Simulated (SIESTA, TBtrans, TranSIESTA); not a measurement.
# Transport through Os chain with one bond drawn out by 0.3 Å, first of a series, part 5 of 5

Aim: the trend of the conductance over a series that starts from Os chain with one bond drawn out by 0.3 Å. The current runs along the third cell vector; the first and last atoms are layers of the leads.

SIESTA 5.4.2, TranSIESTA 5.4.2 and TBtrans 5.4.2; LDA, numerical atomic orbitals (SZP), PseudoDojo norm-conserving files converted to PSML; Green functions with half-infinite leads (the session's first sound run).

So far, transmission at the Fermi level: step 4 (transmission at zero bias, case stretch 0.3 Å) 5.31; step 14 (another cell, case stretch 1.8 Å) 0.586; step 16 (another cell, case stretch 1.8 Å, bias 0.5 V) 0.584; step 19 (another cell, case stretch 2.5 Å, bias 0.5 V) 0.172; step 20 (another cell, case stretch 3.2 Å) 0.0229.

### Step 22. The open system under bias, case stretch 3.2 Å, bias 0.5 V

This step: LDA, numerical atomic orbitals (SZP), PseudoDojo norm-conserving files converted to PSML; open system by non-equilibrium Green functions (TranSIESTA 5.4.2).

At this level the bias starts from its own zero-bias density: 0.5 V.

DEV.fdf

```
SystemLabel DEV
NumberOfAtoms 12
NumberOfSpecies 1
%block ChemicalSpeciesLabel
  1 76 Os
%endblock ChemicalSpeciesLabel
LatticeConstant 1.0 Ang
%block LatticeVectors
  9.000000 0.000000 0.000000
  0.000000 9.000000 0.000000
  0.000000 0.000000 30.560000
%endblock LatticeVectors
AtomicCoordinatesFormat Ang
%block AtomicCoordinatesAndAtomicSpecies
  4.500000 4.500000 1.140000 1
  4.500000 4.500000 3.420000 1
  4.500000 4.500000 5.700000 1
  4.500000 4.500000 7.980000 1
  4.500000 4.500000 10.260000 1
  4.500000 4.500000 12.540000 1
  4.500000 4.500000 18.020000 1
  4.500000 4.500000 20.300000 1
  4.500000 4.500000 22.580000 1
  4.500000 4.500000 24.860000 1
  4.500000 4.500000 27.140000 1
  4.500000 4.500000 29.420000 1
%endblock AtomicCoordinatesAndAtomicSpecies
XC.Functional LDA
XC.Authors PW92
PAO.BasisSize SZP
PAO.EnergyShift 0.01 Ry
PAO.SplitNorm 0.15
Mesh.Cutoff 300 Ry
ElectronicTemperature 300 K
Spin non-polarized
MaxSCFIterations 120
SCF.MustConverge true
SCF.DM.Tolerance 0.002
SCF.H.Tolerance 0.03 eV
TS.SCF.DM.Tolerance 0.0001
TS.SCF.H.Tolerance 3.675e-04 Ry
SCF.Mixer.Method Pulay
SCF.Mixer.Weight 0.1
SCF.Mixer.History 4
WriteMullikenPop 1
%block kgrid.MonkhorstPack
  1 0 0 0.0
  0 1 0 0.0
  0 0 5 0.0
%endblock kgrid.MonkhorstPack
%block TS.Elecs
  Left
  Right
%endblock TS.Elecs
%block TS.Elec.Left
  HS ELEC.TSHS
  DM-init bulk
  chemical-potential Left
  semi-inf-direction -A3
  electrode-position 1
  bulk true
  Eta 0.0001 eV
  Out-of-core true
  tbt.Out-of-core false
%endblock TS.Elec.Left
%block TS.Elec.Right
  HS ELEC.TSHS
  DM-init bulk
  chemical-potential Right
  semi-inf-direction +A3
  electrode-position end -1
  bulk true
  Eta 0.0001 eV
  Out-of-core true
  tbt.Out-of-core false
%endblock TS.Elec.Right
%block TS.ChemPots
  Left
  Right
%endblock TS.ChemPots
%block TS.ChemPot.Left
  mu V/2
  contour.eq
    begin
      C-Left
      T-Left
    end
%endblock TS.ChemPot.Left
%block TS.Contour.C-Left
  part circle
  from -110.0 eV + V/2 to -10 kT + V/2
  points 40
  method g-legendre
%endblock TS.Contour.C-Left
%block TS.Contour.T-Left
  part tail
  from prev to inf
  points 10
  method g-fermi
%endblock TS.Contour.T-Left
%block TS.ChemPot.Right
  mu -V/2
  contour.eq
    begin
      C-Right
      T-Right
    end
%endblock TS.ChemPot.Right
%block TS.Contour.C-Right
  part circle
  from -110.0 eV - V/2 to -10 kT - V/2
  points 40
  method g-legendre
%endblock TS.Contour.C-Right
%block TS.Contour.T-Right
  part tail
  from prev to inf
  points 10
  method g-fermi
%endblock TS.Contour.T-Right
TS.Elecs.Neglect.Principal true
TS.Contours.Eq.Pole 2.5 eV
%block TS.Contours.nEq
  neq
%endblock TS.Contours.nEq
%block TS.Contour.nEq.neq
  part line
  from -|V|/2 - 5 kT to |V|/2 + 5 kT
  delta 0.02 eV
  method mid-rule
%endblock TS.Contour.nEq.neq
SaveElectrostaticPotential true
DM.UseSaveDM true
SolutionMethod transiesta
TS.Voltage 0.5 eV
TS.SCF.dQ.Converge false
TS.Contours.nEq.Eta 0.005 eV
```

The run is started by

```console
> OMP_NUM_THREADS=1 mpirun -n 4 siesta DEV.fdf > s5.scf0.5.out
```

What it wrote:

```text
[...]
initatomlists: Number of atoms, orbitals, and projectors:     12   156   384
siesta: k-grid: Number of k-points = 3
ts: Voltage                                         =    0.5000 Volts
Attempting to read DM, EDM from TSDE file... Succeeded...
InitMesh: MESH = 96 x 96 x 320 = 2949120
[...]
iscf     Eharris(eV)        E_KS(eV)     FreeEng(eV)     dDmax    Ef(eV) dHmax(eV)
[...]
ts-scf:   42   -40340.500373   -40340.498774   -40340.498774  0.000156 -3.418372  0.003773
ts-q:    62.821    62.910     1.149    62.910     1.147  0.277E-01
[...]
ts-q:    62.822    62.910     1.149    62.910     1.147  0.282E-01
ts-scf:   45   -40340.498983   -40340.498947   -40340.498947  0.000012 -3.418372  0.000475
[...]
SCF Convergence by DM+H criterion
max |DM_out - DM_in|         :     0.0000118138
max |H_out - H_in|      (eV) :     0.0004752385
     Q(TS) - Q(dev)          :     0.0282399793
SCF cycle converged after 45 iterations
Total charge                  [Q]  :    192.02824
Excess charge                [dQ]  :  2.82400E-02
siesta:         Total =  -32964.330764
siesta:         Fermi =      -3.418372
dhscf: Vacuum level (max, mean) =    0.258194   -0.130623 eV
Job completed
```

The job ended after 15 s (4 MPI ranks of Arm Neoverse V2, shared host; peak memory 0.96 GiB).

The open region is not held to a fixed charge; it ends 0.028 electron over neutrality, which is small.

### Step 23. Transmission and current under bias, case stretch 3.2 Å, bias 0.5 V

This step: LDA, numerical atomic orbitals (SZP), PseudoDojo norm-conserving files converted to PSML; open system by non-equilibrium Green functions (TBtrans 5.4.2).

TBT.fdf

```
TS.Voltage 0.5 eV
%block TBT.k
  1 0 0 0.0
  0 1 0 0.0
  0 0 1 0.0
%endblock TBT.k
%block TBT.Contour.line
  from -2.0125 eV to 2.0125 eV
  delta 0.025 eV
  method mid-rule
%endblock TBT.Contour.line
TBT.T.Bulk true
TBT.DOS.Gf true
TBT.T.Eig 3
TBT.Elecs.Eta 0.0001 eV
TBT.DOS.A true
TBT.Current.Orb true
%include DEV.fdf
```

The run is started by

```console
> OMP_NUM_THREADS=1 mpirun -n 4 tbtrans TBT.fdf > s5.tbt0.5.out
```

What it wrote:

```text
[set-up: chosen lines alone; mixer, timer, moment and ruler lines and repeats of a warning are left out throughout]
                           *  WELCOME TO TBtrans  *
reinit: Reading from file TBT.fdf
reinit: System Label: DEV
tbt: Number of transport k-points = 1
tbt: Electronic temperature (reference)             =  300.0000 K
tbt: Voltage                                        =    0.5000 Volts
tbt:           >> Electrodes <<
tbt: >> Left
tbt:   Chemical shift                               =    0.250000 eV
tbt:   Electronic temperature                       =  300.000000 K
[...]
tbt:   Chemical shift                               =   -0.250000 eV
tbt:   Electronic temperature                       =  300.000000 K
tbt:   Electrode self-energy imaginary Eta          =  0.1000E-03 eV
ts:              >> TBtrans contour <<
 Left principal cell is perfect!
 Right principal cell is perfect!
Region (4): [A]-device
  [ 5 -- 8 ]
  [ 1 -- 4 ]
  [ 5 -- 6 ]
  [ 9 -- 12 ]
  [ 7 -- 8 ]
Region (4): [TRI] device region
tbt: [memory] sum of electrode and sparse: 501.773 kB
tbt: Estimated file size of DEV.TBT.nc: 1.040 MB
[...]
Currents (ensure entire Fermi function window):
Left -> Right, V [V] / I [A]: 0.500000     V / 0.433223E-06 A
Left -> Right, V [V] / P [W]: 0.500000     V / -.106554E-06 W
```

Wall time 1.3 s (4 MPI ranks); peak memory 0.22 GiB.

The current is 0.866 μA for both spins, so I/V is 0.0224 G0. TBtrans prints one spin, half of that. By hand: Landauer's sum over the window from -0.25 to 0.25 eV: T at five even points is 0.0211, 0.0219, 0.0225, 0.0229, 0.0231, Simpson's rule gives a mean of 0.0224, and I ≈ 77.48 µS × 0.0224 × 0.5 V = 0.867 μA, with sharp Fermi edges.

### Step 24. The series

This step: conductance over a series of junctions (SIESTA post-processed).

The members are gathered to read the trend.

Table of conductance by stretch:

```tsv
stretch (Å)	conductance (G0 = 2e²/h, a cell)
0.30	5.30
0.70	2.78
1.20	1.15
1.80	0.586
2.50	0.173
3.20	0.0229
```

The thermopower by stretch:

```tsv
stretch (Å)	thermopower (μV/K)
0.30	-0.856
0.70	-2.05
1.20	-1.23
1.80	-1.51
2.50	-1.89
3.20	-1.15
```

### Step 25. Outcome

| Quantity | Value |
| --- | --- |
| conductance, stretch 0.3 Å | 5.30 G₀ |
| conductance, stretch 3.2 Å | 0.0229 G₀ |

In words: The conductance goes from 5.30 to 0.0229 G0 as the stretch goes from 0.3 to 3.2 Å, falling at every step. In the case stretch 0.3 Å the junction passes 88 % of what the lead's channels allow, close to ballistic. The geometry stands as built, unrelaxed. No spin polarisation was allowed, although thin structures of Os can carry moments. The gap nears the reach of the confined orbitals, which cut the vacuum tails short, so tunnelling comes out too weak there. The leads are evenly spaced chains of single atoms, an idealisation: real ones can dimerise or buckle, and some carry moments. Spin-orbit coupling is left out. Of the session's 36 records, 14 are not shown: repeated electrode runs and relaxations, cycles of the same form as earlier ones, some side tests of settings, or summaries that rest on unsound runs.

[Logs are printed without paths, hosts, clocks, repeated set-up lines and the standing remarks that a program may print on its own settings, such as how far it seeks lower states.]

[Hosts, paths, dates, database ids (printed as entryN), source tags and the programs' standing remarks are cut or masked in the printed files.]

[The hand estimate by Mott's formula is printed only where it lies within 25 % of the full integral.]
